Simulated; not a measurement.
# Zr5TiS12 (Zr on 83 % of the Ti sites, one arrangement): which shell does photoemission see at 150 and 400 eV? (PBE)

The valence band of Zr5TiS12 (Zr on 83 % of the Ti sites, one arrangement) mixes several shells. Work out by hand which one leads the spectrum's area at each photon energy.

Filled states come from the projected DOS of the program (PBE, plane waves); cross sections σ and asymmetry parameters β are those of free atoms in a Dirac–Hartree–Slater calculation. A shell's area is states × σ × angular factor, which is 1 − β·P₂(cos θ)/2 for unpolarised light, with θ = 60° from the beam and P₂ = -0.125.

**At 150 eV** (states counted from 29.0 eV below the zero; other shells add 0.51 to the products' sum of 8.67):

| shell | filled states a cell | cross section (Mb an electron) | β | angular factor | product | share by hand (%) | share in the simulated spectrum (%) |
| --- | --- | --- | --- | --- | --- | --- | --- |
| S 3s | 21.13 | 0.0665 | 2.00 | 1.12 | 1.58 | 18 | 18 |
| S 3p | 54.39 | 0.0706 | 1.59 | 1.10 | 4.22 | 49 | 49 |
| Zr 4p | 29.34 | 0.0557 | 0.61 | 1.04 | 1.7 | 20 | 19 |
| Zr 4d | 13.65 | 0.047 | 0.43 | 1.03 | 0.659 | 8 | 8 |

**At 400 eV** (states counted from 29.0 eV below the zero; other shells add 0.036 to the products' sum of 1.83):

| shell | filled states a cell | cross section (Mb an electron) | β | angular factor | product | share by hand (%) | share in the simulated spectrum (%) |
| --- | --- | --- | --- | --- | --- | --- | --- |
| S 3s | 21.13 | 0.0132 | 2.00 | 1.12 | 0.313 | 17 | 17 |
| S 3p | 54.39 | 0.00918 | 1.55 | 1.10 | 0.548 | 30 | 31 |
| Zr 4p | 29.34 | 0.022 | 1.54 | 1.10 | 0.708 | 39 | 37 |
| Zr 4d | 13.65 | 0.0153 | 1.21 | 1.08 | 0.225 | 12 | 13 |

S 3p leads at 150 eV and Zr 4p at 400 eV. Between the two energies σ of S 3p changes by a factor 0.13 and that of Zr 4p by 0.40, so their ratio moves 3.0-fold in favour of the second. The simulated spectrum uses the same rule on the energy-resolved DOS, so the two share columns agree within a few points.

Only crystals where the two columns agree within 4 points and the lead is clear are worked in this form. Free-atom cross sections ignore the solid's final states, no escape depth or background enters, and the count of states a shell hangs on the projection.

What the underlying runs cost (PBE, Zr5TiS12, 18 atoms, k-mesh 4×4×4, cutoff 420 eV), all on 8 threads of Intel Xeon at 2.80GHz (Skylake/Cascade Lake), shared host:

| run | wall time |
| --- | --- |
| relaxation of atoms | 26 s |
| SCF, states at listed k-points, fields at the nuclei and DOS | 22 s |
